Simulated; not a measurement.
# H-GaN-H chair monolayer in a perpendicular field

Wanted: the out-of-plane response of the H-GaN-H chair monolayer. A positive field points along +c.

Program: an electronic-structure code. Level of theory: plane-wave DFT, LDA, built-in PAW, in the first sound run; inputs show where later runs differ. Results are calculated unless marked as measured.

## (1) Set-up

The cell holds 4 atoms: 2 H, 1 N and 1 Ga. Cell: a = 3.184 Å, b = 3.184 Å, c = 37.393 Å, α = 90.0°, β = 90.0°, γ = 120.0°. Vacuum lies along c.

## (2) Relaxation

The starting cell is a guess, so the in-plane lattice and the atoms are relaxed first, with the slab cut off from its images along the normal.

The input, input.yaml:

```yaml
crystal:
  lattice:
    - [3.1845, 0.0, 0.0]
    - [-1.59225, 2.7578578984, 0.0]
    - [0.0, 0.0, 37.3933333353]
  atoms:
    - { symbol: H, position: [0.6666666667, 0.3333333333, 0.4573007666] }
    - { symbol: "N", position: [0.6666666667, 0.3333333333, 0.4845783562] }
    - { symbol: Ga, position: [0.3333333333, 0.6666666667, 0.501782849] }
    - { symbol: H, position: [0.3333333333, 0.6666666667, 0.5426992334] }
  periodic: [true, true, false]
kpoints:
  mp_grid: { grid: [12, 12, 1] }
hamiltonian:
  xc: lda
scf:
  occupations: { method: fermi_dirac, width: 0.05 }
  convergence: { dr2_threshold: 1.0e-09 }
relax:
  f_tol: 0.004
  max_steps: 90
  cell: {}
output:
  write_potential: true
  write_density: true
  volumetric_format: npy
```

The run is started by

```
> dft run input.yaml --threads 2 --pin off --max-ram 3072MiB --backend cpu --events-out ev --progress --plain --runs-dir out
```

Numbers of over 12 decimals in the logs are rounded to 6 here.

Log:

```text
Warning: relax.cell: scf.convergence.dr2_threshold = 1e-9 eV is looser than the 2.2980047439e-10 eV advised for a relaxation that steers and ends on the stress (1e-10 eV for each atom of the cell: 4, times the square of relax.cell.stress_2d_tol = 0.05 N/m over 13.2 Å (the atoms' height at the walk's start and 5 Å past either face), 3.790e-2 GPa, over a crystal's default 0.05). What an SCF threshold leaves in a stress goes as its square root, and in the free energy as the threshold itself, and one threshold admits the most on a small cell: [figures from the program's tests cut] Set scf.convergence.dr2_threshold to 2.2980047439e-10 eV or tighter. [rest of the remark cut]
Engine: dft, aarch64-unknown-linux-gnu
Pseudopotentials: kind: paw
Pseudopotential: H, paw, valence charge 1, recommended cutoff 420 eV (normal), H.paw
Pseudopotential: N, paw, valence charge 5, recommended cutoff 420 eV (normal), N.paw
Pseudopotential: Ga, paw, valence charge 13, recommended cutoff 420 eV (normal), Ga.paw
Functional definition: SPW92
  exchange = slater_x
  correlation = pw_c
Crystal: 4 atoms, lattice volume = 328.403 Å³
Basis set: ecut = 420 eV, 6473 PW (Γ)
Bands: 14, of which v1, the nominal top of the filled ones, is band 10 counted from 1 (9 counted from 0)
Symmetry: 6 space group operations
Space group: P3m1 (ITA 156), of the structure as read, at distance tolerance 6.9e-5 Å
k-points: 19 of 144 (time reversal used)
Non-local potential: H, projectors of the file, l = 0: 2, l = 1: 1
Non-local potential: N, projectors of the file, l = 0: 2, l = 1: 2, l = 2: 1
Non-local potential: Ga, projectors of the file, l = 0: 2, l = 1: 2, l = 2: 3, l = 3: 1
PAW form: soft (Blöchl's): semilocal exchange-correlation on the pseudo side does not see the compensation charge
PAW frozen core: N, regenerated for the run's functional, and the local potential with it (the file was generated under x = pbe(κ = 0.804, μ = 0.219515), c = pbe(β = 0.066725))
PAW frozen core: Ga, regenerated for the run's functional, and the local potential with it (the file was generated under x = pbe(κ = 0.804, μ = 0.219515), c = pbe(β = 0.066725))
PAW one-centre angular grid: H, 110 points (default); XC on 64 Gauss nodes
PAW one-centre angular grid: N, 110 points (default); XC on 64 Gauss nodes
PAW one-centre angular grid: Ga, 590 points (default); XC on 64 Gauss nodes
Initial density: superposition of atomic densities (neutral atoms: chi_scale 0, normalization atom), corrected by the library's trained network
Initial wavefunctions: pseudopotential atomic-orbital guess
Functional: x = slater, c = lda
SCF iter   1: F=—  HF=-4113.032053 eV  |F-HF|=—  |Δ(HF+E_count)|=         —  Δρ=4.20e-3  dr2=5.13e-2  ethr=1.77e-3  ⟨swp⟩=9.1  Hψ=2058  notcnv=0
preconditioner: auto → Resta (q_TF=auto, 1.711 Å⁻¹)  ε∞=1.4  [insulator: Δε(μ)=3.000 eV  Ē_g=15.424 eV  σ=0.050 eV  W_gap=1.00  n_scr=20 (ndim 8)  ℏωp=9.2 eV  f_vac=0.840  D(μ)=0.00/eV (n_scr^D=0)  ε∞_Penn≈1.4  vacuum switching on, ρ_ref=1.7e-2 e/Å³]
SCF iter   2: F=—  HF=-4113.018311 eV  |F-HF|=—  |Δ(HF+E_count)|=   1.37e-2  Δρ=1.47e-3  dr2=5.17e-3  ethr=2.56e-4  ⟨swp⟩=3.2  Hψ=709  notcnv=0
SCF iter   3: F=—  HF=-4113.018254 eV  |F-HF|=—  |Δ(HF+E_count)|=   5.66e-5  Δρ=5.81e-4  dr2=1.57e-3  ethr=2.58e-5  ⟨swp⟩=2.8  Hψ=553  notcnv=0
SCF iter   4: F=—  HF=-4113.018220 eV  |F-HF|=—  |Δ(HF+E_count)|=   3.41e-5  Δρ=2.04e-4  dr2=1.11e-4  ethr=7.86e-6  ⟨swp⟩=3.0  Hψ=531  notcnv=0
SCF iter   5: F=—  HF=-4113.018334 eV  |F-HF|=—  |Δ(HF+E_count)|=   1.14e-4  Δρ=3.44e-5  dr2=7.19e-6  ethr=5.55e-7  ⟨swp⟩=3.2  Hψ=552  notcnv=0
SCF iter   6: F=—  HF=-4113.018339 eV  |F-HF|=—  |Δ(HF+E_count)|=   4.42e-6  Δρ=1.36e-5  dr2=8.05e-7  ethr=3.60e-8  ⟨swp⟩=2.9  Hψ=531  notcnv=0
SCF iter   7: F=—  HF=-4113.018300 eV  |F-HF|=—  |Δ(HF+E_count)|=   3.86e-5  Δρ=3.00e-6  dr2=3.15e-8  ethr=4.03e-9  ⟨swp⟩=2.3  Hψ=435  notcnv=0
SCF iter   8: F=—  HF=-4113.018300 eV  |F-HF|=—  |Δ(HF+E_count)|=   5.69e-8  Δρ=1.86e-6  dr2=1.04e-8  ethr=1.58e-10  ⟨swp⟩=2.4  Hψ=487  notcnv=0
SCF iter   9: F=-4113.018300 eV  HF=-4113.018300 eV  |F-HF|=7.65e-10  |Δ(HF+E_count)|=   2.30e-9  Δρ=4.70e-7  dr2=3.09e-10  ethr=5.00e-12  ⟨swp⟩=8.8  Hψ=2101  notcnv=0
SCF 1 converged in 9 iterations: F = -4113.018300 eV  dr2 = 3.09e-10
  greatest PAW one-centre occupation: 0.995 electrons in one spin orbital (limit 2), on the Ga atom at site 2 (counted from 0), in its partial waves of l = 2
relax step   1: F+E_penalty+E_count = -4113.01830021 eV  Δ(F+E_penalty+E_count) = +0.000e0 eV  max|allowed force component| = 6.717e-1 eV/Å  Δτ_max = 0.0000 Å  P = -0.644 N/m  Ω = 328.403 Å³  fix = [c, alpha, beta]  reactions: c +0.000 N/m  (9 SCF iters, accepted)
Crystal: 4 atoms, lattice volume = 321.143 Å³
Basis set: ecut = 420 eV, 6209 PW (Γ)
Initial density: handed on by an earlier stage of this run
Initial wavefunctions: those handed on with the density
iter 1 solved again at ethr=2.48e-4 eV; its pass at ethr=3.10e-3 eV (dr2=4.96e-2 eV) is discarded
SCF iter   1: F=—  HF=-4113.070781 eV  |F-HF|=—  |Δ(HF+E_count)|=         —  Δρ=3.41e-3  dr2=5.11e-2  ethr=2.48e-4  ⟨swp⟩=2.0  Hψ=2336  notcnv=0
preconditioner: auto → Resta (q_TF=auto, 1.718 Å⁻¹)  ε∞=1.4  [insulator: Δε(μ)=2.959 eV  Ē_g=15.235 eV  σ=0.050 eV  W_gap=1.00  n_scr=20 (ndim 8)  ℏωp=9.3 eV  f_vac=0.842  D(μ)=0.00/eV (n_scr^D=0)  ε∞_Penn≈1.4  vacuum switching on, ρ_ref=1.7e-2 e/Å³]
SCF iter   2: F=—  HF=-4113.060629 eV  |F-HF|=—  |Δ(HF+E_count)|=   1.02e-2  Δρ=1.68e-3  dr2=1.33e-2  ethr=2.48e-4  ⟨swp⟩=4.9  Hψ=807  notcnv=0
SCF iter   3: F=—  HF=-4113.057683 eV  |F-HF|=—  |Δ(HF+E_count)|=   2.95e-3  Δρ=9.42e-4  dr2=1.16e-3  ethr=6.64e-5  ⟨swp⟩=3.5  Hψ=651  notcnv=0
SCF iter   4: F=—  HF=-4113.057472 eV  |F-HF|=—  |Δ(HF+E_count)|=   2.11e-4  Δρ=3.23e-4  dr2=2.30e-4  ethr=5.80e-6  ⟨swp⟩=2.4  Hψ=429  notcnv=0
SCF iter   5: F=—  HF=-4113.057424 eV  |F-HF|=—  |Δ(HF+E_count)|=   4.76e-5  Δρ=4.16e-5  dr2=3.80e-6  ethr=1.15e-6  ⟨swp⟩=2.2  Hψ=455  notcnv=0
SCF iter   6: F=—  HF=-4113.057425 eV  |F-HF|=—  |Δ(HF+E_count)|=   9.15e-7  Δρ=1.21e-5  dr2=3.90e-7  ethr=1.90e-8  ⟨swp⟩=2.7  Hψ=471  notcnv=0
SCF iter   7: F=—  HF=-4113.057385 eV  |F-HF|=—  |Δ(HF+E_count)|=   4.01e-5  Δρ=2.14e-6  dr2=1.10e-8  ethr=1.95e-9  ⟨swp⟩=2.1  Hψ=454  notcnv=0
SCF iter   8: F=—  HF=-4113.057385 eV  |F-HF|=—  |Δ(HF+E_count)|=   7.56e-9  Δρ=1.10e-6  dr2=3.61e-9  ethr=5.00e-12  ⟨swp⟩=10.8  Hψ=1953  notcnv=0
SCF iter   9: F=-4113.057385 eV  HF=-4113.057385 eV  |F-HF|=1.07e-10  |Δ(HF+E_count)|=   2.68e-9  Δρ=2.41e-7  dr2=2.54e-10  ethr=5.00e-12  ⟨swp⟩=7.2  Hψ=1797  notcnv=0
[...]
preconditioner: auto → Resta (q_TF=auto, 1.718 Å⁻¹)  ε∞=1.4  [insulator: Δε(μ)=3.006 eV  Ē_g=15.351 eV  σ=0.050 eV  W_gap=1.00  n_scr=20 (ndim 8)  ℏωp=9.3 eV  f_vac=0.845  D(μ)=0.00/eV (n_scr^D=0)  ε∞_Penn≈1.4  vacuum switching on, ρ_ref=1.7e-2 e/Å³]
SCF iter   2: F=—  HF=-4113.058262 eV  |F-HF|=—  |Δ(HF+E_count)|=   9.17e-5  Δρ=1.23e-4  dr2=7.94e-5  ethr=2.13e-6  ⟨swp⟩=3.2  Hψ=538  notcnv=0
SCF iter   3: F=—  HF=-4113.058245 eV  |F-HF|=—  |Δ(HF+E_count)|=   1.65e-5  Δρ=6.88e-5  dr2=5.74e-6  ethr=3.97e-7  ⟨swp⟩=3.0  Hψ=428  notcnv=0
SCF iter   4: F=—  HF=-4113.058243 eV  |F-HF|=—  |Δ(HF+E_count)|=   2.15e-6  Δρ=2.45e-5  dr2=1.87e-6  ethr=2.87e-8  ⟨swp⟩=3.1  Hψ=472  notcnv=0
SCF iter   5: F=—  HF=-4113.058202 eV  |F-HF|=—  |Δ(HF+E_count)|=   4.11e-5  Δρ=2.69e-6  dr2=2.10e-8  ethr=9.37e-9  ⟨swp⟩=2.2  Hψ=395  notcnv=0
SCF iter   6: F=—  HF=-4113.058202 eV  |F-HF|=—  |Δ(HF+E_count)|=   1.00e-8  Δρ=8.35e-7  dr2=1.78e-9  ethr=1.05e-10  ⟨swp⟩=2.8  Hψ=517  notcnv=0
SCF iter   7: F=-4113.058202 eV  HF=-4113.058202 eV  |F-HF|=2.35e-10  |Δ(HF+E_count)|=   1.18e-9  Δρ=2.53e-7  dr2=1.27e-10  ethr=5.00e-12  ⟨swp⟩=9.9  Hψ=1752  notcnv=0
SCF 3 converged in 7 iterations: F = -4113.058202 eV  dr2 = 1.27e-10
relax step   3: F+E_penalty+E_count = -4113.05820173 eV  Δ(F+E_penalty+E_count) = -8.166e-4 eV  max|allowed force component| = 3.606e-2 eV/Å  Δτ_max = 0.0034 Å  P = -0.239 N/m  Ω = 320.842 Å³  energy of the carried Pulay correction = +2.839e-3 eV  fix = [c, alpha, beta]  reactions: c -0.000 N/m  (7 SCF iters, accepted)
[...]
relax step   4: F+E_penalty+E_count = -4113.05876594 eV  Δ(F+E_penalty+E_count) = -5.642e-4 eV  max|allowed force component| = 3.498e-3 eV/Å  Δτ_max = 0.0005 Å  P = -0.031 N/m  Ω = 319.937 Å³  energy of the carried Pulay correction = +3.183e-3 eV  fix = [c, alpha, beta]  reactions: c -0.000 N/m  (7 SCF iters, accepted)
[...]
relax step   5: F+E_penalty+E_count = -4113.05591132 eV  Δ(F+E_penalty+E_count) = +2.855e-3 eV  max|allowed force component| = 2.610e-3 eV/Å  Δτ_max = 0.0000 Å  P = -0.080 N/m  Ω = 319.937 Å³  fix = [c, alpha, beta]  reactions: c -0.000 N/m  stress off target by 7.97e-2 N/m on what of the cell is left free  SCF on the basis re-selected at this cell (its energy is not comparable with the rows above)  (5 SCF iters)
[...]
relax step   6: F+E_penalty+E_count = -4113.05610988 eV  Δ(F+E_penalty+E_count) = -1.986e-4 eV  max|allowed force component| = 2.771e-3 eV/Å  Δτ_max = 0.0004 Å  P = -0.001 N/m  Ω = 319.502 Å³  energy of the carried Pulay correction = +1.676e-4 eV  fix = [c, alpha, beta]  reactions: c -0.000 N/m  (6 SCF iters, accepted)
iter 1 solved again at ethr=3.87e-7 eV; its pass at ethr=3.10e-3 eV (dr2=7.74e-5 eV) is discarded
SCF iter   1: F=—  HF=-4113.055999 eV  |F-HF|=—  |Δ(HF+E_count)|=         —  Δρ=2.80e-6  dr2=6.04e-9  ethr=3.87e-7  ⟨swp⟩=5.0  Hψ=3135  notcnv=0
eigensolver tolerance schedule: the retry pair's looser diagonalisation over-reported the residual by 12816.99 of it (diagonalisation noise at an unbounded share of the residual, at the tolerance the schedule requests for it); recorded, not acted on — ethr = c·dr2/N_el stays at c = 1.0e-1
preconditioner: auto → Resta (q_TF=auto, 1.719 Å⁻¹)  ε∞=1.4  [insulator: Δε(μ)=2.980 eV  Ē_g=15.347 eV  σ=0.050 eV  W_gap=1.00  n_scr=20 (ndim 8)  ℏωp=9.3 eV  f_vac=0.845  D(μ)=0.00/eV (n_scr^D=0)  ε∞_Penn≈1.4  vacuum switching on, ρ_ref=1.7e-2 e/Å³]
SCF iter   2: F=—  HF=-4113.055959 eV  |F-HF|=—  |Δ(HF+E_count)|=   3.94e-5  Δρ=1.67e-6  dr2=6.27e-9  ethr=3.02e-11  ⟨swp⟩=4.8  Hψ=755  notcnv=0
SCF iter   3: F=-4113.055959 eV  HF=-4113.055959 eV  |F-HF|=3.17e-10  |Δ(HF+E_count)|=  8.53e-10  Δρ=1.01e-6  dr2=4.98e-10  ethr=5.00e-12  ⟨swp⟩=13.8  Hψ=2440  notcnv=0
SCF 7 converged in 3 iterations: F = -4113.055959 eV  dr2 = 4.98e-10
relax step   7: F+E_penalty+E_count = -4113.05595948 eV  Δ(F+E_penalty+E_count) = +1.504e-4 eV  max|allowed force component| = 2.661e-3 eV/Å  Δτ_max = 0.0000 Å  P = -0.002 N/m  Ω = 319.502 Å³  fix = [c, alpha, beta]  reactions: c -0.000 N/m  stress off target by 2.32e-3 N/m on what of the cell is left free  SCF on the basis re-selected at this cell (its energy is not comparable with the rows above)  (3 SCF iters)
basis re-selected at this cell: Δ(F+E_penalty+E_count) = +1.504e-4 eV, ΔP = -0.002 N/m vs the last step (what re-selecting the basis moved, of the pressure what is left beyond the Pulay correction that the steps carried, after the strain that the cell walked since its last selection, with what the two solves' SCF thresholds leave and, on support functions, any second-order correction that the steps lacked; it is no m [...]
WARN: The output density's exchange-correlation potential varies sharply where the density is thin. Do not read a vacuum level from v_tot or v_xc, or from such a field of the output density. On a cell that repeats whose density bears no net charge and no dipole along the vacuum's axis use v_es (v_loc + v_h of the components); under efield.dipole_correction with no amplitude use v_es + v_field, which holds any externa [...]
SCF converged after 3 iterations
Free energy (F): -4113.055959 eV
Harris-Foulkes:  -4113.055959 eV  (|F-HF|=3.17e-10)
Internal energy: -4113.055959 eV  (E = F + TS)
E sigma→0 (E₀):  -4113.055959 eV
Fermi energy:    -4.389954 eV
--- Per-component energies (eV) ---
  E_band       = -296.258280
  E_kinetic    = 274.107350
  E_local      = -38208.928334  (includes V_loc(G=0)·N_el)
  E_nonlocal   = 478.915635
  E_hartree    = 18877.294788
  E_xc         = -144.863362
  E_vxc        = -156.347145  (∫ρ·V_xc dr)
  E_paw        = -2034.055151  (= ΣΔE_a)
  E_vpaw       = -438.592607  (= ΣTr[D̂ρ^β])
  E_aug_tail   = -0.002366  (compensation charges beyond the density's cutoff)
  E_ewald      = 16642.666957
  E_core_change = 1.808524  (= ΣΔE_core)
  E_smearing   = -0.000000  (= −TS)
  E_closure    = 0.000000  (closes the sum)
  Σ components = -4113.055959   (vs F -4113.055959, Δ=0.00e0)
--- Forces (eV/Å), atoms counted from 1 ---
  atom   1  H      0.00000000    -0.00000000     0.00132235
  atom   2  N      0.00000000     0.00000000    -0.00282339
  atom   3  Ga     0.00000000    -0.00000000     0.00175773
  atom   4  H     -0.00000000     0.00000000    -0.00090515
  max |Σ_I F_I| component: 6.48e-4 eV/Å
--- 2D stress c σ (N/m, compression-positive) ---
       -0.002323      -0.000000       0.000000
       -0.000000      -0.002323       0.000000
        0.000000       0.000000      -0.000000
  P = ½ c Tr σ = -0.0023 N/m
--- Band table (eV; the first three rows and the last of 19) ---
  k-point 0: bands = [... 6 lower, -12.7987, -7.6265, -5.9036, -5.9036, -2.9236 (-2.9236°), -1.6273 (-1.7097°?), -1.2277, -0.6966]
  k-point 1: bands = [... 6 lower, -12.7339, -7.5949, -6.3563, -6.0058, -2.7097 (-2.7097°), -1.4723, -1.0317, -0.4932]
  k-point 2: bands = [... 6 lower, -12.5505, -7.7522, -7.0900, -6.2733, -2.2560 (-2.2560°), -1.0370, -0.5471, 0.0453]
  k-point 18: bands = [... 6 lower, -11.1791, -10.4976, -9.4595, -6.3346, 0.4669, 1.5164, 2.6551, 3.2206]
  ° read free of the cell's end (the report's vacuum.weakly_bound_levels)
  °? not known for the slab's own: over its row's bound_up_to_ev there, or no deeper under its free states than its continued_xc_part_ev in size
--- Relaxed structure (5 steps of the walk, 5 accepted, 2 SCFs on fresh bases) ---
  F+E_penalty+E_count = -4113.05595948 eV   max|allowed force component| = 2.661e-3 eV/Å   (the final SCF, on the basis selected at the relaxed cell)
  cell:  # Å, volume = 319.5015 Å³
    - [3.141044, -3.216359121709541e-18, 0]
    - [-1.570522, 2.720224, 0]
    - [0, 0, 37.3933333353]
  atoms:
    - { symbol: H, position: [0.666667, 0.333333, 0.456164] }
    - { symbol: N, position: [0.666667, 0.333333, 0.483614] }
    - { symbol: Ga, position: [0.333333, 0.666667, 0.502722] }
    - { symbol: H, position: [0.333333, 0.666667, 0.543861] }
```

Elapsed: 25 s, on 2 threads of Arm Neoverse V2, shared host; peak memory 0.54 GiB.

The steps of the relaxation:

| step | energy less that of the first step (eV) | largest force component (eV/Å) | volume (Å³) |
| --- | --- | --- | --- |
| 1 | 0.0000 | 0.6717 | 328.40 |
| 2 | -0.0391 | 0.1302 | 321.14 |
| 3 | -0.0399 | 0.0361 | 320.84 |
| 4 | -0.0405 | 0.0035 | 319.94 |
| 5* | -0.0376 | 0.0026 | 319.94 |
| 6 | -0.0378 | 0.0028 | 319.50 |
| 7* | -0.0377 | 0.0027 | 319.50 |

Relaxation steps marked * repeat the geometry before them on a plane-wave basis chosen anew for their cell, so energy and pressure can jump there.

Forces are held to the 6 operations that the run works with; a distortion that breaks them can't arise in this run.

| cell as run | before | after | change |
| --- | --- | --- | --- |
| a (Å) | 3.184 | 3.141 | -1.4 % |
| b (Å) | 3.184 | 3.141 | -1.4 % |

The atoms that moved most (Å, along periodic axes as changes of fractional coordinates times the final cell, across vacuum about the mean position):

| atom | dx | dy | dz | length |
| --- | --- | --- | --- | --- |
| H4 | 0.000 | 0.000 | 0.043 | 0.043 |
| H1 | 0.000 | 0.000 | -0.043 | 0.043 |
| N2 | 0.000 | 0.000 | -0.036 | 0.036 |
| Ga3 | 0.000 | 0.000 | 0.035 | 0.035 |

Final coordinates:

```cif
data_structure
_symmetry_space_group_name_H-M 'P 1'
_symmetry_Int_Tables_number 1
_cell_length_a 3.1410
_cell_length_b 3.1410
_cell_length_c 37.3933
_cell_angle_alpha 90.000
_cell_angle_beta 90.000
_cell_angle_gamma 120.000
_cell_volume 319.50
loop_
_atom_site_label
_atom_site_type_symbol
_atom_site_fract_x
_atom_site_fract_y
_atom_site_fract_z
_atom_site_occupancy
H1 H 0.66667 0.33333 0.45616 1
N2 N 0.66667 0.33333 0.48361 1
Ga3 Ga 0.33333 0.66667 0.50272 1
H4 H 0.33333 0.66667 0.54386 1
```

Numbers from this step:

```yaml
gap_on_the_k_mesh: 2.980 eV
```

The lattice constant a goes from 3.184 to 3.141 Å.

(Part 1 of 4 ends here.)

[Logs are printed without paths, hosts, clocks, repeated set-up lines and the standing remarks that a program may print on its own settings, such as how far it seeks lower states.]

[Hosts, paths, dates, database ids (printed as entryN), source tags and the programs' standing remarks are cut or masked in the printed files.]

[Maps of the electrostatic potential energy from the program leave out the sawtooth potential of an applied field or a dipole correction, so their vacuum need not be flat; planar profiles and work functions include it.]
